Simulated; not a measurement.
# 1T-IrSe2 under 1T-MnBr2, AC: dipole of the cell against applied field, fitted and tested on a withheld row

System: 1T-IrSe2 under 1T-MnBr2, AC, 2 Se, 1 Ir, 2 Br and 1 Mn in the cell. Cell as run: a = 3.747, b = 3.747, c = 27.254 Å, angles 90.0, 90.0, 120.0°, 6 atoms. From the study “Stack of 1T-IrSe2 under 1T-MnBr2, shifted by two thirds of the diagonal in a perpendicular field”.

Method: plane-wave DFT, PBE+U-D4, built-in PAW; response to a field along the normal, atoms held. The program's warnings: filled band counts differ across k points, stability check not made and xc potential rough in thin density. There is no gap over 0.03 eV, with or without the field. Spin-orbit coupling is left out, which matters for the bands of elements this heavy.

Computed values, one withheld:

```
applied field (V/Å)  dipole of the cell (e·Å)
               -0.2                   -0.0921
               -0.1                   -0.0261
                  0                         ?
                0.1                    0.1062
                0.2                    0.1726
               0.35                    0.2726
```

Fit the rows given and predict the dipole of the cell at applied field = 0 V/Å.

**Law.** In a weak field the induced dipole is proportional to the field, so the points should lie on a straight line whose intercept is the permanent dipole. In symbols, p = c0 + c1 F, with dipole of the cell in e·Å.

**Fit.** Least squares on 5 rows: the means are 0.07 for F and 0.08664 for the value; the sums about the means are Sxx = 0.198 and Sxy = 0.131256. So c1 = Sxy/Sxx = 0.662909 and c0 = 0.08664 − c1 × 0.07 = 0.040236.

```
applied field (V/Å)  computed       fit  computed − fit
               -0.2   -0.0921  -0.09235         0.00025
               -0.1   -0.0261  -0.02605        -0.00005
                0.1    0.1062   0.10653        -0.00033
                0.2    0.1726   0.17282        -0.00022
               0.35    0.2726   0.27225         0.00035
```

The slope, 0.663 e Å²/V, is the response of the cell; times 14.40 eV Å it is a polarisability volume α of 9.55 Å³. Over the cell's area of 12.16 Å², 4πα/A = 9.87 Å, which in a slab model is d (1 − 1/ε).

**Prediction.** At applied field = 0 V/Å the law predicts 0.04024 e·Å. The computed value is 0.0400 e·Å, 0.00024 below the prediction. The row lies between fitted rows, so this is an interpolation. The miss is about equal to the rms residual of the fit, 0.00026.

Wall times in the study that this comes from, which may hold more runs than are used here (PBE+U-D4, spin-polarised, MnIrSe2Br2, 6 atoms, k-mesh 18×18×1, cutoff 420 eV), all on 4 threads of Intel Xeon Platinum 8488C (Sapphire Rapids), shared host:

| run | runs | wall time |
| --- | --- | --- |
| SCF, bands and DOS | 2 | 62 to 63 s each |
| SCF and bands | 4 | 49 to 50 s each |

[Logs are printed without paths, hosts, clocks, repeated set-up lines and the standing remarks that a program may print on its own settings, such as how far it seeks lower states.]

[Hosts, paths, dates, database ids (printed as entryN), source tags and the programs' standing remarks are cut or masked in the printed files.]

[Maps of the electrostatic potential energy from the program leave out the sawtooth potential of an applied field or a dipole correction, so their vacuum need not be flat; planar profiles and work functions include it.]
